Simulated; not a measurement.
# Li2O (111) on Mg(0001): work function and capacitance, part 5 of 6

Aim: how a film of Li2O (111) changes the work function of Mg(0001), and how thick it looks to a field.

Plane-wave DFT, PBE-D3(BJ), built-in PAW.

So far, work function, upper face (eV): step 2 (the bare metal) 3.77; step 3 (7 atoms, units 1) 3.20; step 10 (10 atoms, units 2) 3.13.

**14. Relaxing in the field, 10 atoms, units 2, field -0.1 V/Å**

The opposite sign, again from the field-free geometry; the difference of the two cancels what relaxes without a field.

Contents of input.yaml:

```yaml
crystal:
  lattice:
    - [3.2668333279, -2.9e-09, 0.0]
    - [-1.6334166614, 2.8291606533, 0.0]
    - [0.0, 0.0, 32.5360767532]
  atoms:
    - { symbol: Mg, position: [0.3333333333, 0.6666666667, 0.2766160182] }
    - { symbol: Mg, position: [0.0, 0.0, 0.355610785] }
    - { symbol: Mg, position: [0.3333333333, 0.6666666667, 0.4325423598] }
    - { symbol: Mg, position: [0.0, 0.0, 0.5102208218] }
    - { symbol: Li, position: [0.0, 0.0, 0.6080142283] }
    - { symbol: O, position: [0.6666666667, 0.3333333333, 0.6270983404] }
    - { symbol: Li, position: [0.3333333333, 0.6666666667, 0.6471875128] }
    - { symbol: Li, position: [0.6666666667, 0.3333333333, 0.6878828282] }
    - { symbol: O, position: [0.3333333333, 0.6666666667, 0.70839194] }
    - { symbol: Li, position: [0.0, 0.0, 0.7269122804] }
kpoints:
  mp_grid: { grid: [12, 12, 1] }
hamiltonian:
  xc: pbe
  dispersion: d3bj
scf:
  occupations: { method: fermi_dirac, width: 0.1 }
  convergence: { dr2_threshold: 1.0e-10 }
efield:
  axis: 3
  dipole_correction: true
  ramp_position: 0.97
  ramp_width: 0.06
  amplitude: -0.1
relax:
  f_tol: 0.001
  max_steps: 60
  constraints: [{ sites: [0, 1] }]
output:
  write_potential: true
  write_density: true
  volumetric_format: npy
```

Started as:

```sh
$ dft run input.yaml --threads 4 --pin off --max-ram 8192MiB --backend cpu --events-out ev --progress --plain --runs-dir out
```

Numbers of over 12 decimals in the logs are rounded to 6 here.

Output:

```text
[...]
Crystal: 10 atoms, lattice volume = 300.711 Å³
Basis set: ecut = 420 eV, 6025 PW (Γ), exchange–correlation on 48×48×450 points (8 copies of the dense FFT grid, shifted against one another)
Bands: 42, of which v1, the nominal top of the filled ones, is band 32 counted from 1 (31 counted from 0)
Symmetry: 6 space group operations
[...]
atoms:
    - { symbol: Mg, position: [0.333333, 0.666667, 0.2766160182] }
[...]
- { symbol: Mg, position: [0.333333, 0.666667, 0.432563] }
[...]
- { symbol: O, position: [0.666667, 0.333333, 0.627559] }
    - { symbol: Li, position: [0.333333, 0.666667, 0.647523] }
    - { symbol: Li, position: [0.666667, 0.333333, 0.688219] }
    - { symbol: O, position: [0.333333, 0.666667, 0.708850] }
[...]
[key lines of the parts left out:]
SCF converged after 9 iterations
Free energy (F): -9655.711346 eV
Fermi energy:    0.605380 eV
Dipole field:    D = -0.033280 V/Å  (p = -0.055306 e·Å, saw-weighted, corrected)
```

Elapsed: 37 s, on 4 threads of Arm Neoverse V1, shared host; peak memory 0.67 GiB; 2.4 min of CPU time.

Step by step:

```tsv
step	energy less that of the first step (eV)	largest force component (eV/Å)
1	0.0000	0.0492
2	-0.0002	0.0212
3	-0.0003	0.0011
4	-0.0003	0.0007
5	-0.0003	0.0005
```

Forces are held to the 6 operations that the run works with; a distortion that breaks them can't arise in this run.

The atoms that moved most (Å):

```tsv
atom	dx	dy	dz	length
O6	0.000	0.000	0.015	0.015
O9	0.000	0.000	0.015	0.015
Li8	0.000	0.000	0.011	0.011
Li7	0.000	0.000	0.011	0.011
Li5	0.000	0.000	0.009	0.009
Li10	0.000	0.000	0.009	0.009
```

Final coordinates:

```cif
data_structure
_symmetry_space_group_name_H-M 'P 1'
_symmetry_Int_Tables_number 1
_cell_length_a 3.2668
_cell_length_b 3.2668
_cell_length_c 32.5361
_cell_angle_alpha 90.000
_cell_angle_beta 90.000
_cell_angle_gamma 120.000
_cell_volume 300.71
loop_
_atom_site_label
_atom_site_type_symbol
_atom_site_fract_x
_atom_site_fract_y
_atom_site_fract_z
_atom_site_occupancy
Mg1 Mg 0.33333 0.66667 0.27662 1
Mg2 Mg 0.00000 0.00000 0.35561 1
Mg3 Mg 0.33333 0.66667 0.43256 1
Mg4 Mg 0.00000 0.00000 0.51026 1
Li5 Li 0.00000 0.00000 0.60829 1
O6 O 0.66667 0.33333 0.62756 1
Li7 Li 0.33333 0.66667 0.64752 1
Li8 Li 0.66667 0.33333 0.68822 1
O9 O 0.33333 0.66667 0.70885 1
Li10 Li 0.00000 0.00000 0.72718 1
```

The relaxation took 5 steps and lowered the energy by 2.6e-4 eV; the largest force on the free atoms ends at 5.0e-4 eV/Å.

The dipole is -0.0553 e·Å.

**15. Film on the metal, relaxed, 13 atoms, units 3**

System of this step: 3 units of Li2O (111) on Mg(0001). The cell holds 13 atoms: 4 Mg, 6 Li and 3 O. Cell: a = 3.267 Å, b = 3.267 Å, c = 35.203 Å, α = 90.0°, β = 90.0°, γ = 120.0°. Regions: metal, 4 atoms (4 Mg); film, 9 atoms (6 Li and 3 O). Vacuum lies along c.

The next thickness, treated alike, to see whether the work function has settled and what the added layers screen.

Contents of input.yaml:

```yaml
crystal:
  lattice:
    - [3.26683333, 0.0, 0.0]
    - [-1.63341666, 2.82916065, 0.0]
    - [0.0, 0.0, 35.2034349969]
  atoms:
    - { symbol: Mg, position: [0.33333333, 0.66666667, 0.2556568699] }
    - { symbol: Mg, position: [0.0, 0.0, 0.3286662167] }
    - { symbol: Mg, position: [0.33333333, 0.66666667, 0.4016755636] }
    - { symbol: Mg, position: [0.0, 0.0, 0.4746849104] }
    - { symbol: Li, position: [0.0, 0.0, 0.5549185581] }
    - { symbol: O, position: [0.66666666, 0.33333334, 0.5738610153] }
    - { symbol: Li, position: [0.33333333, 0.66666667, 0.5928034725] }
    - { symbol: Li, position: [0.66666666, 0.33333334, 0.6306883869] }
    - { symbol: O, position: [0.33333333, 0.66666667, 0.6496308441] }
    - { symbol: Li, position: [0.0, 0.0, 0.6685733013] }
    - { symbol: Li, position: [0.33333333, 0.66666667, 0.7064582157] }
    - { symbol: O, position: [0.0, 0.0, 0.7254006729] }
    - { symbol: Li, position: [0.66666666, 0.33333334, 0.7443431301] }
kpoints:
  mp_grid: { grid: [12, 12, 1] }
hamiltonian:
  xc: pbe
  dispersion: d3bj
scf:
  occupations: { method: fermi_dirac, width: 0.1 }
  convergence: { dr2_threshold: 1.0e-09 }
efield:
  axis: 3
  dipole_correction: true
  ramp_position: 0.97
  ramp_width: 0.06
relax:
  f_tol: 0.005
  max_steps: 90
  constraints: [{ sites: [0, 1] }]
output:
  write_potential: true
  write_density: true
  volumetric_format: npy
```

Output:

```text
[...]
Crystal: 13 atoms, lattice volume = 325.364 Å³
Basis set: ecut = 420 eV, 6489 PW (Γ), exchange–correlation on 48×48×480 points (8 copies of the dense FFT grid, shifted against one another)
Bands: 51, of which v1, the nominal top of the filled ones, is band 38 counted from 1 (37 counted from 0)
Symmetry: 6 space group operations
[...]
- { symbol: Li, position: [0.666667, 0.333333, 0.635231] }
    - { symbol: O, position: [0.333333, 0.666667, 0.653572] }
    - { symbol: Li, position: [-5.408778805180996e-17, 3.7335902475856503e-17, 0.671982] }
    - { symbol: Li, position: [0.333333, 0.666667, 0.709140] }
    - { symbol: O, position: [-5.408778805154516e-17, 3.733590247559172e-17, 0.728158] }
    - { symbol: Li, position: [0.666667, 0.333333, 0.745223] }
[key lines of the parts left out:]
SCF converged after 9 iterations
Free energy (F): -10636.360313 eV
Fermi energy:    0.827851 eV
Dipole field:    D = 0.018279 V/Å  (p = 0.032866 e·Å, saw-weighted, corrected)
Work function:   Φ+ = 3.1175 eV   Φ− = 3.7611 eV
```

The job ended after 60 s (4 threads; peak memory 0.81 GiB).

Step by step:

```tsv
step	energy less that of the first step (eV)	largest force component (eV/Å)
1	0.0000	0.4295
2	-0.0560	0.1294
3	-0.0627	0.0253
4	-0.0636	0.0470
5	-0.0639	0.0034
6	-0.0640	0.0057
7	-0.0640	0.0056
8	-0.0640	0.0029
```

The run keeps the 6 symmetry operations that it works with, so distortions that break them were not tested.

The atoms that moved most (Å):

```tsv
atom	dx	dy	dz	length
Li5	0.000	0.000	0.240	0.240
O6	0.000	0.000	0.191	0.191
Li7	0.000	0.000	0.177	0.177
Li8	0.000	0.000	0.160	0.160
O9	0.000	0.000	0.139	0.139
Li10	0.000	0.000	0.120	0.120
Mg4	0.000	0.000	-0.109	0.109
O12	0.000	0.000	0.097	0.097
```

Final coordinates:

```cif
data_structure
_symmetry_space_group_name_H-M 'P 1'
_symmetry_Int_Tables_number 1
_cell_length_a 3.2668
_cell_length_b 3.2668
_cell_length_c 35.2034
_cell_angle_alpha 90.000
_cell_angle_beta 90.000
_cell_angle_gamma 120.000
_cell_volume 325.36
loop_
_atom_site_label
_atom_site_type_symbol
_atom_site_fract_x
_atom_site_fract_y
_atom_site_fract_z
_atom_site_occupancy
Mg1 Mg 0.33333 0.66667 0.25566 1
Mg2 Mg 0.00000 0.00000 0.32867 1
Mg3 Mg 0.33333 0.66667 0.39978 1
Mg4 Mg 0.00000 0.00000 0.47159 1
Li5 Li 0.00000 0.00000 0.56175 1
O6 O 0.66667 0.33333 0.57929 1
Li7 Li 0.33333 0.66667 0.59784 1
Li8 Li 0.66667 0.33333 0.63523 1
O9 O 0.33333 0.66667 0.65357 1
Li10 Li 0.00000 0.00000 0.67198 1
Li11 Li 0.33333 0.66667 0.70914 1
O12 O 0.00000 0.00000 0.72816 1
Li13 Li 0.66667 0.33333 0.74522 1
```

Running mean over 2.57 and then 2.667 Å of the planar mean; the ramp of the sawtooth is left out. The electron's electrostatic potential energy less the Fermi level by z:

```tsv
z (Å)	electron's electrostatic potential energy less the Fermi level (eV)
4	3.76
5	3.71
6	3.35
7	1.59
8	-1.13
9	-3.32
10	-3.89
11	-3.90
12	-4.00
13	-4.02
14	-4.01
15	-3.99
16	-3.91
17	-2.75
18	-1.03
19	-0.477
20	-1.55
21	-2.52
22	-2.71
23	-2.71
24	-2.71
25	-2.52
26	-1.53
27	0.411
28	2.22
29	3.01
30	3.11
31	3.12
```

The relaxation took 8 steps and lowered the energy by 0.064 eV; the largest force on the free atoms ends at 0.0029 eV/Å.

By hand: a sheet of dipoles makes a step −p/(ε₀A) in the electron's potential. With e/ε₀ = 180.95 V·Å, p = 0.03287 e·Å and A = 9.24 Å², that is −180.95 × (0.03287) / 9.24 = -0.643 eV, and the two vacuum levels of the run differ by -0.644 eV.

The work function is now 3.12 eV, -0.65 eV from the bare metal.

**16. Atoms held, 13 atoms, units 3, field 0.1 V/Å**

Contents of input.yaml:

```yaml
crystal:
  lattice:
    - [3.2668333279, -2.9e-09, 0.0]
    - [-1.6334166614, 2.8291606533, 0.0]
    - [0.0, 0.0, 35.2034349969]
  atoms:
    - { symbol: Mg, position: [0.3333333333, 0.6666666667, 0.2556568699] }
    - { symbol: Mg, position: [0.0, 0.0, 0.3286662167] }
    - { symbol: Mg, position: [0.3333333333, 0.6666666667, 0.3997752997] }
    - { symbol: Mg, position: [0.0, 0.0, 0.4715906733] }
    - { symbol: Li, position: [0.0, 0.0, 0.5617494894] }
    - { symbol: O, position: [0.6666666667, 0.3333333333, 0.5792911847] }
    - { symbol: Li, position: [0.3333333333, 0.6666666667, 0.5978413627] }
    - { symbol: Li, position: [0.6666666667, 0.3333333333, 0.6352305569] }
    - { symbol: O, position: [0.3333333333, 0.6666666667, 0.6535719648] }
    - { symbol: Li, position: [0.0, 0.0, 0.671981744] }
    - { symbol: Li, position: [0.3333333333, 0.6666666667, 0.709139988] }
    - { symbol: O, position: [0.0, 0.0, 0.7281583606] }
    - { symbol: Li, position: [0.6666666667, 0.3333333333, 0.745222972] }
kpoints:
  mp_grid: { grid: [12, 12, 1] }
hamiltonian:
  xc: pbe
  dispersion: d3bj
scf:
  occupations: { method: fermi_dirac, width: 0.1 }
  convergence: { dr2_threshold: 1.0e-10 }
efield:
  axis: 3
  dipole_correction: true
  ramp_position: 0.97
  ramp_width: 0.06
  amplitude: 0.1
output:
  write_potential: true
  write_density: true
  volumetric_format: npy
```

Output:

```text
[...]
Crystal: 13 atoms, lattice volume = 325.364 Å³
Basis set: ecut = 420 eV, 6489 PW (Γ)
Bands: 51, of which v1, the nominal top of the filled ones, is band 38 counted from 1 (37 counted from 0)
Symmetry: 6 space group operations
[...]
k-points: 19 of 144 (time reversal used)
[...]
k-point 0: bands = [... 34 lower, -0.2641, -0.2641, -0.0634, -0.0634, 0.0924, 2.2223, 3.2858, 3.7129, ... 9 higher]
  k-point 1: bands = [... 34 lower, -0.3624, -0.3110, -0.2064, -0.1027, 0.1879, 2.3389, 3.4048, 3.8355, ... 9 higher]
  k-point 2: bands = [... 34 lower, -0.6025, -0.4420, -0.3805, -0.2087, 0.4895, 2.6807, 3.7535, 4.1968, ... 9 higher]
  k-point 18: bands = [... 34 lower, 0.2252, 0.2404, 0.3075, 0.9678, 0.9916, 1.0658, 2.2692, 2.6361, ... 9 higher]
[key lines of the parts left out:]
SCF converged after 18 iterations
Free energy (F): -10636.368322 eV
Fermi energy:    0.722338 eV
Dipole field:    D = 0.069002 V/Å  (p = 0.124070 e·Å, saw-weighted, corrected)
```

It took 22 s on 4 threads; peak memory 0.85 GiB.

The dipole is 0.124 e·Å.

**17. Atoms held, 13 atoms, units 3, field -0.1 V/Å**

input.yaml, as its differences from that of step 16:

```diff
@@ -32,3 +32,3 @@
   ramp_width: 0.06
-  amplitude: 0.1
+  amplitude: -0.1
 output:
```

Output:

```text
[...]
Crystal: 13 atoms, lattice volume = 325.364 Å³
Basis set: ecut = 420 eV, 6489 PW (Γ)
Bands: 51, of which v1, the nominal top of the filled ones, is band 38 counted from 1 (37 counted from 0)
Symmetry: 6 space group operations
[...]
k-points: 19 of 144 (time reversal used)
[...]
k-point 0: bands = [... 34 lower, -0.2999, -0.2999, -0.1529, -0.1529, 0.2800, 2.4662, 2.7270, 3.8377, ... 9 higher]
  k-point 1: bands = [... 34 lower, -0.4015, -0.3499, -0.2915, -0.1891, 0.3819, 2.5831, 2.8461, 3.9654, ... 9 higher]
  k-point 2: bands = [... 34 lower, -0.6455, -0.4868, -0.4214, -0.2890, 0.6972, 2.9243, 3.1986, 4.3457, ... 9 higher]
  k-point 18: bands = [... 34 lower, 0.4371, 0.4523, 0.5193, 1.1786, 1.2049, 1.2777, 2.4818, 2.8442, ... 9 higher]
[key lines of the parts left out:]
SCF converged after 20 iterations
Free energy (F): -10636.361742 eV
Fermi energy:    0.934059 eV
Dipole field:    D = -0.032267 V/Å  (p = -0.058018 e·Å, saw-weighted, corrected)
```

Elapsed: 21 s, on 4 threads; peak memory 0.85 GiB.

The dipole is -0.0580 e·Å.

**18. Field on, atoms free, 13 atoms, units 3, field 0.1 V/Å**

The same pair of relaxations in the field for this thickness.

input.yaml, as its differences from that of step 17:

```diff
@@ -32,3 +32,7 @@
   ramp_width: 0.06
-  amplitude: -0.1
+  amplitude: 0.1
+relax:
+  f_tol: 0.001
+  max_steps: 60
+  constraints: [{ sites: [0, 1] }]
 output:
```

Output:

```text
[...]
Crystal: 13 atoms, lattice volume = 325.364 Å³
Basis set: ecut = 420 eV, 6489 PW (Γ), exchange–correlation on 48×48×480 points (8 copies of the dense FFT grid, shifted against one another)
Bands: 51, of which v1, the nominal top of the filled ones, is band 38 counted from 1 (37 counted from 0)
Symmetry: 6 space group operations
[...]
- { symbol: O, position: [0.666667, 0.333333, 0.578958] }
    - { symbol: Li, position: [0.333333, 0.666667, 0.597605] }
    - { symbol: Li, position: [0.666667, 0.333333, 0.635020] }
    - { symbol: O, position: [0.333333, 0.666667, 0.653235] }
[...]
- { symbol: Li, position: [0.333333, 0.666667, 0.708923] }
    - { symbol: O, position: [-3.4081431325709876e-17, -2.3181551107281916e-17, 0.727814] }
    - { symbol: Li, position: [0.666667, 0.333333, 0.745078] }
[key lines of the parts left out:]
SCF converged after 9 iterations
Free energy (F): -10636.368551 eV
Fermi energy:    0.773802 eV
Dipole field:    D = 0.073347 V/Å  (p = 0.131884 e·Å, saw-weighted, corrected)
```

The job ended after 47 s (4 threads; peak memory 0.8 GiB).

The relaxation took 5 steps and lowered the energy by 3.9e-4 eV; the largest force on the free atoms ends at 6.0e-4 eV/Å.

The dipole is 0.132 e·Å.

[end of part 5 of 6]

[Logs are printed without paths, hosts, clocks, repeated set-up lines and the standing remarks that a program may print on its own settings, such as how far it seeks lower states.]

[Hosts, paths, dates, database ids (printed as entryN), source tags and the programs' standing remarks are cut or masked in the printed files.]

[Maps of the electrostatic potential energy from the program leave out the sawtooth potential of an applied field or a dipole correction, so their vacuum need not be flat; planar profiles and work functions include it.]
